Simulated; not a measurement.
# HfS2/SnS2: band offsets and transmission through a thin layer, part 4 of 5

Wanted: offsets, T(E) and decay with thickness for HfS2/SnS2. The lead is HfS2 1T layers and the layer set into it SnS2 1T layers, on a common net of side 3.68 Å (+1.4 % and +0.0 % against typed lattice constants near PBE's). Layer spacings come from each crystal relaxed along the normal on that net, and the joins take the mean spacing. The first steps treat the bulk crystals alone.

PBE+D3(BJ) DFT, plane waves, PAW files (the session's first sound run).

So far, slowest decay in the lead, at its filling level (Å⁻¹): step 6 (T(E) of the stack, stack HfS2 12 / SnS2 3, barrier …) 0.145.

**8. Band offsets**

This step: Band offsets by the line-up of averaged potentials, PBE DFT, plane waves, PAW files.

The middles of both crystals in the thickest stack are taken as bulk-like. The averaged potential there ties each bulk run's band edges to one scale.

File align.yaml:

```yaml
offset:
  left: { bulk: { run: HfS2.run }, window: [6.194, 13.82], period: 5.7235 }
  right: { bulk: { run: SnS2.run }, window: [24.333, 30.125], period: 5.7919 }
  interface: { run: b6.run, axis: 3 }
```

Command:

```bash
dft align-bands align.yaml -- --threads 4 --pin off
```

Numbers of over 12 decimals in the logs are rounded to 6 here.

What it wrote:

```text
valence offset -0.313 eV, conduction offset -0.088 eV (right less left)
  left: levels by pbe on the potential of pbe; from 6.19 to 13.82 Å its average varies by 0.0002 eV and climbs by -0.0000; the bulk's density to 0.00 %
  right: levels by pbe on the potential of pbe; from 24.33 to 30.12 Å its average varies by 0.0022 eV and climbs by -0.0000; the bulk's density to 0.00 %
  line-up +1.4866 eV
```

Run time: 0.07 s. Hardware: 4 threads of Intel Xeon Platinum 8488C (Sapphire Rapids), shared host.

This step gave:

- valence-band offset: -0.3133 eV
- conduction-band offset: -0.08768 eV
- line-up of the mean potentials: 1.487 eV
- climb of the potential across the left window: -1.02e-7 eV
- climb of the potential across the right window: -1.02e-6 eV

The valence offset is -0.31 eV. Inside the windows the averaged potential varies by 0.0022 eV at most, within the program's limit of 0.03 eV. By hand: the valence edge lies +3.156 eV from the mean potential in the first crystal and +1.356 eV in the second, and the means differ by +1.487 eV across the join, so the offset is (+1.356) − (+3.156) + (+1.487) = -0.313 eV.

**9. The alignment as a diagram**

This step: Band alignment, PBE DFT, plane waves, PAW files.

No new run: the edges on one scale.

The band alignment (eV, zero at the valence edge of the left side):

```
            conduction bottom  valence top
HfS2 (PBE)               0.97         0.00
SnS2 (PBE)               0.88        -0.31
```

**10. Relaxing the interfaces**

This step: PBE+D3(BJ) DFT, plane waves, PAW files.

The stack is relaxed at a fixed cell, since the spacings at the joins were only estimated. The total length stays as laid. The atoms in the middle of the lead are held.

File input.yaml:

```yaml
crystal:
  lattice:
    - [3.68, 0.0, 0.0]
    - [-1.84, 3.1869734859, 0.0]
    - [0.0, 0.0, 34.4777988674]
  atoms:
    - { symbol: S, position: [0.3333333333, 0.6666666667, 0.0] }
    - { symbol: Hf, position: [0.0, 0.0, 0.0412411316] }
    - { symbol: S, position: [0.6666666667, 0.3333333333, 0.0824822631] }
    - { symbol: S, position: [0.3333333333, 0.6666666667, 0.1660060023] }
    - { symbol: Hf, position: [0.0, 0.0, 0.2072471339] }
    - { symbol: S, position: [0.6666666667, 0.3333333333, 0.2484882655] }
    - { symbol: S, position: [0.3333333333, 0.6666666667, 0.3320120047] }
    - { symbol: Hf, position: [0.0, 0.0, 0.3732531362] }
    - { symbol: S, position: [0.6666666667, 0.3333333333, 0.4144942678] }
    - { symbol: S, position: [0.3333333333, 0.6666666667, 0.498018007] }
    - { symbol: Hf, position: [0.0, 0.0, 0.5392591386] }
    - { symbol: S, position: [0.6666666667, 0.3333333333, 0.5805002701] }
    - { symbol: S, position: [0.3333333333, 0.6666666667, 0.6634892036] }
    - { symbol: Sn, position: [0.0, 0.0, 0.7062561374] }
    - { symbol: S, position: [0.6666666667, 0.3333333333, 0.7490230712] }
    - { symbol: S, position: [0.3333333333, 0.6666666667, 0.8314771989] }
    - { symbol: Sn, position: [0.0, 0.0, 0.8742441327] }
    - { symbol: S, position: [0.6666666667, 0.3333333333, 0.9170110665] }
kpoints:
  mp_grid: { grid: [8, 8, 1] }
scf:
  occupations: { method: fixed }
  max_iter: 120
hamiltonian:
  xc: pbe
  dispersion: d3bj
relax:
  f_tol: 0.03
  max_steps: 40
  constraints: [{ sites: [3, 4, 5, 6, 7, 8] }]
output:
  forces: true
```

Command:

```bash
dft run input.yaml --threads 4 --pin off --max-ram 10240MiB --backend cpu --events-out ev --progress --plain --runs-dir out
```

What it wrote:

```text
[...]
Crystal: 18 atoms, lattice volume = 404.358 Å³
Basis set: ecut = 420 eV, 7927 PW (Γ), exchange–correlation on 50×50×480 points (8 copies of the dense FFT grid, shifted against one another)
Bands: 123, of which v1, the nominal top of the filled ones, is band 102 counted from 1 (101 counted from 0)
Symmetry: 12 space group operations
[...]
k-points: 10 of 64
[...]
SCF iter   1: F=—  HF=-85785.340350 eV  |F-HF|=—  |Δ(HF+E_count)|=         —  Δρ=1.43e-3  dr2=1.14e-2  ethr=1.77e-3  ⟨swp⟩=5.0  Hψ=3734  notcnv=0  defer=154
[...]
SCF iter   6: F=-85785.339553 eV  HF=-85785.339555 eV  |F-HF|=1.10e-6  |Δ(HF+E_count)|=   1.08e-6  Δρ=1.87e-5  dr2=2.53e-6  ethr=4.69e-9  ⟨swp⟩=2.0  Hψ=3957  notcnv=0
SCF 1 converged in 6 iterations: F = -85785.339553 eV  dr2 = 2.53e-6
[...]
relax step   1: F+E_penalty+E_count = -85785.33955342 eV  Δ(F+E_penalty+E_count) = +0.000e0 eV  max|allowed force component| = 1.286e-2 eV/Å  Δτ_max = 0.0000 Å  (6 SCF iters, dr2 threshold 2.25e-5 eV, accepted)
[...]
SCF iter   4: F=-85785.339555 eV  HF=-85785.339555 eV  |F-HF|=6.24e-9  |Δ(HF+E_count)|=   2.78e-7  Δρ=1.55e-6  dr2=2.66e-8  ethr=4.90e-11  ⟨swp⟩=3.0  Hψ=4628  notcnv=0
SCF 2 converged in 4 iterations: F = -85785.339555 eV  dr2 = 2.66e-8
relax step   2: F+E_penalty+E_count = -85785.33955509 eV  Δ(F+E_penalty+E_count) = -1.676e-6 eV  max|allowed force component| = 1.256e-2 eV/Å  Δτ_max = 0.0000 Å  (4 SCF iters, accepted)
SCF converged after 4 iterations
Free energy (F): -85785.339555 eV
[...]
Internal energy: -85785.339555 eV  (E = F + TS)
E sigma→0 (E₀):  -85785.339555 eV
Fermi energy:    8.418341 eV
[...]
--- Forces (eV/Å), atoms counted from 1 ---
  atom   1  S      0.00000000    -0.00000000    -0.01256249
  atom   2  Hf    -0.00000000     0.00000000     0.01107428
  atom   3  S      0.00000000     0.00000000     0.00388587
  atom   4  S      0.00000000    -0.00000000    -0.00506254
  atom   5  Hf    -0.00000000    -0.00000000     0.00023285
  atom   6  S      0.00000000     0.00000000     0.00485370
  atom   7  S      0.00000000    -0.00000000    -0.00485370
  atom   8  Hf     0.00000000     0.00000000    -0.00023285
  atom   9  S      0.00000000     0.00000000     0.00506254
  atom  10  S      0.00000000    -0.00000000    -0.00388587
  atom  11  Hf     0.00000000    -0.00000000    -0.01107428
  atom  12  S      0.00000000     0.00000000     0.01256249
  atom  13  S      0.00000000     0.00000000     0.00938567
  atom  14  Sn     0.00000000     0.00000000    -0.00528941
  atom  15  S      0.00000000    -0.00000000     0.00116429
  atom  16  S      0.00000000     0.00000000    -0.00116429
  atom  17  Sn    -0.00000000    -0.00000000     0.00528941
  atom  18  S     -0.00000000    -0.00000000    -0.00938567
  max |Σ_I F_I| component: 1.86e-17 eV/Å
--- Relaxed structure (2 steps of the walk, 2 accepted, 0 SCFs on fresh bases) ---
  F+E_penalty+E_count = -85785.33955509 eV   max|allowed force component| = 1.256e-2 eV/Å
  atoms:
    - { symbol: S, position: [0.333333, 0.666667, 1.1111086780584638e-11] }
    - { symbol: Hf, position: [0.0, 0.0, 0.041241] }
    - { symbol: S, position: [0.666667, 0.333333, 0.082482] }
    - { symbol: S, position: [0.333333, 0.666667, 0.166006] }
    - { symbol: Hf, position: [0.0, 0.0, 0.207247] }
    - { symbol: S, position: [0.666667, 0.333333, 0.248488] }
    - { symbol: S, position: [0.333333, 0.666667, 0.332012] }
    - { symbol: Hf, position: [0.0, 0.0, 0.373253] }
    - { symbol: S, position: [0.666667, 0.333333, 0.414494] }
    - { symbol: S, position: [0.333333, 0.666667, 0.498018] }
    - { symbol: Hf, position: [0.0, 0.0, 0.539259] }
    - { symbol: S, position: [0.666667, 0.333333, 0.580500] }
    - { symbol: S, position: [0.333333, 0.666667, 0.663489] }
    - { symbol: Sn, position: [0.0, 0.0, 0.706256] }
    - { symbol: S, position: [0.666667, 0.333333, 0.749023] }
    - { symbol: S, position: [0.333333, 0.666667, 0.831477] }
    - { symbol: Sn, position: [0.0, 0.0, 0.874244] }
    - { symbol: S, position: [0.666667, 0.333333, 0.917011] }
```

Wall time 7.4 s (4 threads); peak memory 1.5 GiB.

No atom moved by 0.005 Å in the relaxation.

Numbers from this step:

```
free energy  : -85785.3396 eV
Fermi energy : 8.418 eV
```

The largest force component on a free atom ends at 0.013 eV/Å.

**11. T(E) with relaxed joins, stack HfS2 12 / SnS2 6, barrier thickness 11.6 Å**

This step: PBE DFT, plane waves, PAW files; ballistic transmission by layer matching, the first crystal as both leads.

T(E) again on the relaxed positions.

Changes to input.yaml since step 10:

```diff
@@ -27,3 +27,3 @@
 scf:
-  occupations: { method: fixed }
+  occupations: { method: fermi_dirac, width: 0.02585 }
   max_iter: 120
@@ -31,8 +31,16 @@
   xc: pbe
-  dispersion: d3bj
-relax:
-  f_tol: 0.03
-  max_steps: 40
-  constraints: [{ sites: [3, 4, 5, 6, 7, 8] }]
 output:
-  forces: true
+  eigenvalues: true
+  dos: null
+  transmission:
+    leads: [[4, 7]]
+    kpoints: [[0.0, 0.0], [0.0, 0.5]]
+    e_range: [-1.98, 2.52]
+    de: 0.06
+  write_potential: true
+  write_density: true
+  volumetric_format: npy
+checkpoint:
+  write: relaxed.run
+  compress: false
+  write_wavefunctions: false
```

What it wrote:

```text
[...]
Crystal: 18 atoms, lattice volume = 404.358 Å³
Basis set: ecut = 420 eV, 7927 PW (Γ)
Bands: 123, of which v1, the nominal top of the filled ones, is band 102 counted from 1 (101 counted from 0)
Symmetry: 12 space group operations
[...]
k-points: 10 of 64
[...]
SCF iter   1: F=—  HF=-85779.431238 eV  |F-HF|=—  |Δ(HF+E_count)|=         —  Δρ=1.43e-3  dr2=1.12e-2  ethr=1.77e-3  ⟨swp⟩=6.0  Hψ=4513  notcnv=0  defer=6
[...]
SCF iter   8: F=-85779.430187 eV  HF=-85779.430187 eV  |F-HF|=9.53e-9  |Δ(HF+E_count)|=   1.27e-7  Δρ=2.63e-6  dr2=5.35e-8  ethr=4.90e-11  ⟨swp⟩=9.1  Hψ=4572  notcnv=0
SCF 1 converged in 8 iterations: F = -85779.430187 eV  dr2 = 5.35e-8
[...]
transmission: 16 of 94 steps passed
transmission: 24 of 94 steps passed
[...]
transmission: 94 of 94 steps passed
SCF converged after 8 iterations
Free energy (F): -85779.430187 eV
[...]
Internal energy: -85779.430187 eV  (E = F + TS)
E sigma→0 (E₀):  -85779.430187 eV
Fermi energy:    8.882130 eV
[...]
--- Band table (eV; the first three rows and the last of 10) ---
  k-point 0: bands = [... 98 lower, 8.0926, 8.1342, 8.1342, 8.4183, 10.1614, 10.1614, 10.1636, 10.1770, ... 17 higher]
  k-point 1: bands = [... 98 lower, 7.8786, 7.9730, 8.1191, 8.3793, 10.1461, 10.1704, 10.2002, 10.2222, ... 17 higher]
  k-point 2: bands = [... 98 lower, 7.7036, 7.8338, 7.9266, 8.0126, 9.8495, 9.8665, 9.8899, 9.9113, ... 17 higher]
  k-point 9: bands = [... 98 lower, 6.9950, 7.0926, 7.4945, 7.6005, 10.2124, 10.6246, 10.6866, 10.6867, ... 17 higher]
--- Transmission ---
  basis      : 109 plane waves across, 47 finite elements along
  points     : 2, as listed
[...]
channels       : 0.000000e0 a spin
[...]
slowest decay  : 0.1460 /Å at (0.0000, 0.0000)
  junction   : crystal 0 to crystal 0, 10.01 to 38.76 Å
    transmission   : 0.000000e0 a spin
[...]
```

The job ended after 11 s (4 threads; peak memory 1.5 GiB).

Numbers from this step:

```yaml
free_energy: -85779.4302 eV
fermi_energy: 8.882 eV
```

One spin. The transmission, mean over the listed wavevectors by energy, zero at the Fermi level:

```
energy (eV)  transmission, mean over the listed wavevectors
     -1.800                                           0.549
     -1.620                                           0.974
     -1.560                                           0.981
     -1.380                                           0.791
     -1.200                                           0.486
     -1.020                                           0.469
     -0.780                                           0.409
     -0.600                                           0.295
     -0.420                                          0.0598
     -0.180                                               0
      0.000                                               0
      0.180                                               0
      0.420                                               0
      0.600                                          0.0131
      0.780                                               0
      1.020                                               0
      1.200                                               0
      1.380                                               0
      1.620                                               0
      1.800                                               0
      1.980                                               0
      2.160                                           0.117
      2.220                                               0
      2.400                                               0
```

At the listed wavevectors the lead's channels close after -0.42 eV and open again at +0.60 eV (grid energies). At +0.80 eV, 0.2 eV over the upper of these grid energies, the mean transmission is 0, and at -0.62 eV it is 0.31. In the worse lead the potential repeats within 5.4 meV, which the program lets pass.

**12. Band offsets on the relaxed joins**

This step: Band offsets by the line-up of averaged potentials, PBE DFT, plane waves, PAW files.

The spacings at the joins set the interface dipole, so the alignment is repeated on the relaxed stack.

File align.yaml:

```yaml
offset:
  left: { bulk: { run: HfS2.run }, window: [6.194, 13.82], period: 5.7235 }
  right: { bulk: { run: SnS2.run }, window: [24.333, 30.125], period: 5.7919 }
  interface: { run: relaxed.run, axis: 3 }
```

Command:

```bash
dft align-bands align.yaml -- --threads 4 --pin off
```

What it wrote:

```text
valence offset -0.313 eV, conduction offset -0.088 eV (right less left)
[...]
line-up +1.4866 eV
```

Elapsed: 0.07 s, on 4 threads.

The valence offset is -0.31 eV. Inside the windows the averaged potential varies by 0.0022 eV at most, within the program's limit of 0.03 eV. By hand: the valence edge lies +3.156 eV from the mean potential in the first crystal and +1.356 eV in the second, and the means differ by +1.487 eV across the join, so the offset is (+1.356) − (+3.156) + (+1.487) = -0.313 eV.

[end of part 4 of 5]

[Logs are printed without paths, hosts, clocks, repeated set-up lines and the standing remarks that a program may print on its own settings, such as how far it seeks lower states.]

[Hosts, paths, dates, database ids (printed as entryN), source tags and the programs' standing remarks are cut or masked in the printed files.]
